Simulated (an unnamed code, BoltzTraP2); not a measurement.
## Al2SbP (invented, CuAu-ordered zincblende type): band edges, effective masses and transport: cost of one run

unnamed code; DFT LDA, scalar-relativistic, plane waves, PAW. The cell holds 4 atoms.

input.yaml

```yaml
crystal:
  lattice:
    - [4.0889801576, 0.0, 0.0]
    - [0.0, 4.0889801576, 0.0]
    - [0.0, 0.0, 5.7457819949]
  atoms:
    - { symbol: P, position: [0.0, 0.0, 0.0] }
    - { symbol: Sb, position: [0.5, 0.5, 0.5] }
    - { symbol: Al, position: [0.0, 0.5, 0.2215444381] }
    - { symbol: Al, position: [0.5, 0.0, 0.7784555619] }
kpoints:
  mp_grid: { grid: [10, 10, 6] }
hamiltonian:
  xc: lda
scf:
  occupations: { method: gaussian, width: 0.02 }
output:
  forces: true
  stress: true
  eigenvalues: true
  write_density: true
  write_potential: true
  elf: true
  volumetric_format: npy
relax:
  adjacent_minimum: "off"
  f_tol: 0.005
  max_steps: 80
  cell: { stress_tol: 0.05 }
```

Run with:

```
dft run input.yaml --threads 2 --pin off --max-ram 5120MiB --backend cpu --events-out ev --progress --plain --runs-dir out
```

The cutoff in use is 420 eV. For reference, a run of the same kind (4 atoms, 30 k-points, 17 bands and 1,891 plane waves; 21 SCF cycles) took 8.9 s and 0.41 GiB on the same hardware.

Q: Estimate wall time and peak memory on 2 threads of Intel Xeon Platinum 8375C at 2.90GHz (Ice Lake), shared host.

A cutoff of 420 eV is a sphere of radius 10.5 Å⁻¹, so a cell of 96 Å³ holds about V·G³/6π² = 1,877 plane waves. At two electrons a band, the 26 electrons need 13 bands, and 4 more are carried. Symmetry cuts the 10×10×6 mesh from 600 to 84 points. The run has 84 k-points, 17 bands and 1,875 plane waves. Taking the work of a cycle as k-points × spins × bands × plane waves, that is 2.8 times the reference, or 25 s at the reference's 21 cycles. The run needed 20 SCF cycles over 5 ionic steps, which makes it about 24 s. One copy of the wavefunctions takes 0.04 GiB at 16 bytes a coefficient, against 0.014 GiB in the reference; grids, projectors and work arrays come on top. Measured: about 30 s, with a peak of 0.5 GiB. The run took longer than this simple count says.

[Launcher and loader lines and one remark on files are left out of these logs.]

[Logs are printed without paths, hosts, clocks, repeated set-up lines and the standing remarks that a program may print on its own settings, such as how far it seeks lower states.]

[Hosts, paths, dates, database ids (printed as entryN), source tags and the programs' standing remarks are cut or masked in the printed files.]
